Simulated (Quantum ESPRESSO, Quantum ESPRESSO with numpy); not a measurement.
# ZrC (invented, zincblende type): deformation potentials from strained cells, part 3 of 3

What does a small strain do to the gap and valleys of ZrC (invented, zincblende type)? The cell was relaxed beforehand at this level; its volume lies 28.0 % under that of the starting entry.

Quantum ESPRESSO 7.5; DFT PBE, scalar-relativistic, plane waves, PseudoDojo stringent norm-conserving pseudopotentials.

So far. Step 10 (Ground state of the strained cell: along z, -1 %): The run ends at a pressure of 1.39 GPa.

## (14) Ground state of the strained cell: shear along [111], -1 %

The opposite sign, so that central differences cancel the even orders.

The cell differs from the one that the last finished run ended in (a 3.637 → 3.565 Å, b 3.637 → 3.565 Å, c 3.637 → 3.565 Å, α 58.7 → 61.3°, β 58.7 → 61.3°, γ 58.7 → 61.3°).

File relax.in:

```
&control
   calculation = 'relax'
   prefix = 'x'
   outdir = './tmp'
   pseudo_dir = './pseudo'
   tprnfor = .true.
   tstress = .true.
   forc_conv_thr = 1.5d-04
   etot_conv_thr = 1.0d-06
   nstep = 40
/
&system
   ibrav = 0
   nat = 2
   ntyp = 2
   ecutwfc = 82.0
   occupations = 'fixed'
   nbnd = 10
/
&electrons
   conv_thr = 1.0d-10
   mixing_beta = 0.7
   electron_maxstep = 100
/
&ions
/
ATOMIC_SPECIES
 Zr     91.2240  Zr.upf
 C      12.0110  C.upf
CELL_PARAMETERS angstrom
    -0.050916722    2.520377753    2.520377753
     2.520377753   -0.050916722    2.520377753
     2.520377753    2.520377753   -0.050916722
ATOMIC_POSITIONS crystal
 Zr     0.000000000   0.000000000   0.000000000
 C      0.250000000   0.250000000   0.250000000
K_POINTS automatic
 8 8 8 0 0 0
```

The run is started by

```sh
OMP_NUM_THREADS=1 mpirun -n 4 pw.x -nk 4 -in relax.in > relax.out
```

What it wrote:

```text
[banner, memory and clock lines left out]
Program PWSCF v.7.5

     Message from routine setup:
     using ibrav=0 with symmetry is DISCOURAGED, use correct ibrav instead

     G-vector sticks info

     bravais-lattice index     =            0
     lattice parameter (alat)  =       6.7363  a.u.
     unit-cell volume          =     222.6316 (a.u.)^3
     number of atoms/cell      =            2
     number of atomic types    =            2
     number of electrons       =        16.00
[...]
Gradient error          =      6.7E-06 Ry/Bohr

     bfgs converged in   5 scf cycles and   4 bfgs steps
     (criteria: energy <  1.0E-06 Ry, force <  1.5E-04 Ry/Bohr)

     End of BFGS Geometry Optimization

     Final energy             =    -113.3249545524 Ry

     File ./tmp/x.bfgs deleted, as requested
Begin final coordinates

ATOMIC_POSITIONS (crystal)
Zr              -0.0016712200       -0.0016712200       -0.0016712200
C                0.2516712200        0.2516712200        0.2516712200
End final coordinates

     XML data file, charge density, pseudopotentials, collected wavefunctions
[key lines of the parts left out:]
!    total energy              =    -113.32495455 Ry
convergence has been achieved in   4 iterations
```

Elapsed: 27 s, on 4 MPI ranks of Arm Neoverse V2, shared host; peak memory 0.33 GiB.

The relaxation ends 2.2 meV an atom lower, with a largest force of 3.0e-4 eV/Å.

## (15) Strained cell: shear along [111], -1 %

File bands.in:

```
&control
  verbosity = 'high'
   calculation = 'bands'
   prefix = 'x'
   outdir = './tmp'
   pseudo_dir = './pseudo'
/
&system
  nbnd = 15
   ibrav = 0
   nat = 2
   ntyp = 2
   ecutwfc = 82.0
   occupations = 'fixed'
/
&electrons
  diago_full_acc = .true.
  diago_thr_init = 1.0d-9
   conv_thr = 1.0d-10
   mixing_beta = 0.7
   electron_maxstep = 100
/
ATOMIC_SPECIES
 Zr     91.2240  Zr.upf
 C      12.0110  C.upf
CELL_PARAMETERS angstrom
    -0.050916722    2.520377753    2.520377753
     2.520377753   -0.050916722    2.520377753
     2.520377753    2.520377753   -0.050916722
ATOMIC_POSITIONS crystal
 Zr    -0.001671220  -0.001671220  -0.001671220
 C      0.251671220   0.251671220   0.251671220
K_POINTS crystal
 18
   0.000000000 -0.407232543  0.407232543 1
  -0.407232543  0.000000000  0.407232543 1
  -0.407232543  0.407232543  0.000000000 1
  -0.407232543  0.185534914 -0.407232543 1
  -0.407232543 -0.407232543  0.185534914 1
   0.185534914 -0.407232543 -0.407232543 1
  -0.095348746 -0.443939917  0.348591172 1
  -0.443939917 -0.095348746  0.348591172 1
  -0.095348746  0.348591172 -0.443939917 1
  -0.443939917  0.348591172 -0.095348746 1
   0.348591172 -0.095348746 -0.443939917 1
   0.348591172 -0.443939917 -0.095348746 1
   0.000000000  0.417706082  0.417706082 1
   0.417706082  0.000000000  0.417706082 1
   0.417706082  0.417706082  0.000000000 1
   0.000000000  0.500000000  0.500000000 1
   0.500000000  0.000000000  0.500000000 1
   0.500000000  0.500000000  0.000000000 1
```

The run is started by

```sh
OMP_NUM_THREADS=1 mpirun -n 4 pw.x -nk 4 -in bands.in > bands.out
```

What it wrote:

```text
[banner, memory and clock lines left out]
Program PWSCF v.7.5

     Atomic positions and unit cell read from directory:
     ./tmp/x.save/

     Message from routine setup:
     using ibrav=0 with symmetry is DISCOURAGED, use correct ibrav instead

     G-vector sticks info

     bravais-lattice index     =            0
     lattice parameter (alat)  =       6.7363  a.u.
     unit-cell volume          =     222.6316 (a.u.)^3
     number of atoms/cell      =            2
     number of atomic types    =            2
     number of electrons       =        16.00
[...]
-37.1582 -15.5000 -15.3281 -15.2466   2.5911   7.5379  10.4233  10.5391
    11.2828  14.5355  14.8828  16.8019  17.0992  22.5447  23.4547

          k = 0.1242-0.6976 0.1242 (  2794 PWs)   bands (ev):

   -37.1572 -15.4990 -15.3216 -15.2632   2.5924   7.5505  10.4151  10.5559
    11.2868  14.5387  14.8264  16.7607  17.1877  22.4699  23.4632

     [... levels at further points cut ...]
          k = 0.0071 0.0071 0.7002 (  2806 PWs)   bands (ev):

   -37.1574 -15.5360 -15.2816 -15.2629   2.5896   7.1467  10.7490  10.7797
    11.4508  15.2336  15.3717  15.9062  16.0210  22.9514  23.3103

     XML data file, pseudopotentials, collected wavefunctions
```

Wall time 2.3 s (4 MPI ranks); peak memory 0.33 GiB; 8.7 s of CPU time.

From the highest filled level of the list; bands 1 to 8 are filled. Levels at the listed points:

```csv
k1,k2,k3,band 6 (eV),band 7 (eV),band 8 (eV),band 9 (eV),band 10 (eV),band 11 (eV)
0,-0.4072,0.4072,-3.242,-0.3564,-0.2407,0.5031,3.756,4.103
-0.4072,0,0.4072,-3.242,-0.3564,-0.2407,0.5031,3.756,4.103
-0.4072,0.4072,0,-3.242,-0.3564,-0.2407,0.5031,3.756,4.103
-0.4072,0.1855,-0.4072,-3.229,-0.3646,-0.2239,0.507,3.759,4.047
-0.4072,-0.4072,0.1855,-3.229,-0.3646,-0.2239,0.507,3.759,4.047
0.1855,-0.4072,-0.4072,-3.229,-0.3646,-0.2239,0.507,3.759,4.047
-0.0953,-0.4439,0.3486,-3.049,-0.7833,-0.0805,0.5032,3.366,4.376
-0.4439,-0.0953,0.3486,-3.049,-0.7833,-0.0805,0.5032,3.366,4.376
-0.0953,0.3486,-0.4439,-3.049,-0.7833,-0.0805,0.5032,3.366,4.376
-0.4439,0.3486,-0.0953,-3.049,-0.7833,-0.0805,0.5032,3.366,4.376
0.3486,-0.0953,-0.4439,-3.049,-0.7833,-0.0805,0.5032,3.366,4.376
0.3486,-0.4439,-0.0953,-3.049,-0.7833,-0.0805,0.5032,3.366,4.376
0,0.4177,0.4177,-3.615,-0.2824,-0.2296,0.6307,4.341,5.009
0.4177,0,0.4177,-3.615,-0.2824,-0.2296,0.6307,4.341,5.009
0.4177,0.4177,0,-3.615,-0.2824,-0.2296,0.6307,4.341,5.009
0,0.5,0.5,-3.633,-0.0307,0,0.671,4.454,4.592
0.5,0,0.5,-3.633,-0.0307,0,0.671,4.454,4.592
0.5,0.5,0,-3.633,-0.0307,0,0.671,4.454,4.592
```

## (16) Deformation potentials

Levels of different cells share no zero. Differences between bands need none; single edges are taken against the potential at the nuclei and a deep semicore band.

This step: DFT PBE, scalar-relativistic, plane waves, PseudoDojo stringent norm-conserving pseudopotentials (Quantum ESPRESSO with numpy post-processing).

Numbers from this step:

- bulk modulus: 146.5 GPa
- conduction volume potential: 3.863 eV, from the deepest semicore band
- valence volume potential: 3.208 eV, from the deepest semicore band
- C11: 178.3 GPa
- C12: 130.2 GPa
- C44: 55 GPa
- Ξu of the Δ valleys: -6.254 eV, Herring-Vogt Xi_u of that conduction valley
- effective acoustic potentials: 3.86 eV, electrons, as the scattering model takes them: the volume part, with a shear part where a uniaxial potential or b and d were obtained; below cubic symmetry the r.m.s. over the strain directions that were run, each counted once
- volume deformation potential of the gap: 0.656 eV, dE_gap/dlnV
- pressure coefficient of the gap: -4.5 meV/GPa

Central differences at +-0.01; hydro per unit volume strain; trig: xy = yz = xz; mean over a degenerate set; potential at the nuclei: smooth potential under a Gaussian of 0.2 Å, mean over atoms; neither reference gives absolute potentials. Deformation, by row:

| strain | band | point | kx (Å⁻¹) | ky (Å⁻¹) | kz (Å⁻¹) | dE/d(strain), from the electrostatic potential at the nuclei (eV) | the same from the deepest semicore band (eV) | lowest branch less the mean (eV) | highest branch less the mean (eV) |
| --- | --- | --- | --- | --- | --- | --- | --- | --- | --- |
| hydro | conduction | (0,-0.59,-0.41) | -1.234 | -0.229 | 0.229 | 3.54 | 4.04 | - | - |
| hydro | conduction | (0.1,-0.56,-0.35) | -1.234 | -0.374 | 0.138 | 3.364 | 3.863 | - | - |
| hydro | conduction | Γ-X 0.84 | 1.031 | 0 | 0 | 3.201 | 3.701 | - | - |
| hydro | valence | X | -1.234 | 0 | 0 | 2.708 | 3.208 | 0 | 0 |
| zz | conduction | (0,-0.59,-0.41) | -1.234 | -0.229 | 0.229 | 4.635 | 5.132 | - | - |
| zz | conduction | (0,-0.59,-0.41) | -0.229 | 0.229 | -1.234 | 1.337 | 1.834 | - | - |
| zz | conduction | (0.1,-0.56,-0.35) | -1.234 | -0.374 | 0.138 | 3.054 | 3.551 | - | - |
| zz | conduction | (0.1,-0.56,-0.35) | -1.234 | 0.138 | -0.374 | 6.028 | 6.525 | - | - |
| zz | conduction | (0.1,-0.56,-0.35) | -0.374 | 0.138 | -1.234 | 1.004 | 1.501 | - | - |
| zz | conduction | Γ-X 0.84 | 1.031 | 0 | 0 | 5.289 | 5.786 | - | - |
| zz | conduction | Γ-X 0.84 | 0 | 0 | 1.031 | -0.966 | -0.469 | - | - |
| zz | valence | X | -1.234 | 0 | 0 | 1.643 | 2.14 | -1.959 | 1.959 |
| zz | valence | X | 0 | 0 | -1.234 | 4.859 | 5.356 | 0 | 0 |
| trig | conduction | (0,-0.59,-0.41) | -1.234 | -0.229 | 0.229 | -0.298 | -0.289 | - | - |
| trig | conduction | (0,-0.59,-0.41) | 0.229 | -1.234 | 0.229 | -0.024 | -0.015 | - | - |
| trig | conduction | (0.1,-0.56,-0.35) | -1.234 | -0.374 | 0.138 | -0.681 | -0.672 | - | - |
| trig | conduction | Γ-X 0.84 | 1.031 | 0 | 0 | -0.134 | -0.125 | - | - |
| trig | valence | X | -1.234 | 0 | 0 | 0.084 | 0.093 | -2.683 | 2.683 |

One per cent more volume, by uniform scaling, moves the gap of 0.48 eV by +7 meV.

## (17) Results

- bulk modulus: 146.5 GPa
- conduction volume potential: 3.863 eV, from the deepest semicore band
- valence volume potential: 3.208 eV, from the deepest semicore band
- C11: 178.3 GPa
- C12: 130.2 GPa
- C44: 55 GPa
- Ξu of the Δ valleys: -6.254 eV, Herring-Vogt Xi_u of that conduction valley
- effective acoustic potentials: 3.86 eV, electrons, as the scattering model takes them: the volume part, with a shear part where a uniaxial potential or b and d were obtained; below cubic symmetry the r.m.s. over the strain directions that were run, each counted once
- volume deformation potential of the gap: 0.656 eV, dE_gap/dlnV
- pressure coefficient of the gap: -4.5 meV/GPa

**Reading.** The gap changes by 0.66 eV per unit of uniform volume strain, and by -4 meV per GPa of hydrostatic pressure. Uniform shrinking of the cell narrows the gap. Strain of the matching symmetry splits the higher Γ–X valleys, which are nearly empty at low doping. Differences between bands need no reference. Shifts of a single edge depend on the reference, and neither one used here is absolute. Spin–orbit coupling is left out, which can shift and split bands of the heavier elements. The structure was built on a prototype and is not known to exist; its stability against other structures was not tested.

[Launcher and loader lines and one remark on files are left out of these logs.]

[Logs are printed without paths, hosts, clocks, repeated set-up lines and the standing remarks that a program may print on its own settings, such as how far it seeks lower states.]

[Hosts, paths, dates, database ids (printed as entryN), source tags and the programs' standing remarks are cut or masked in the printed files.]
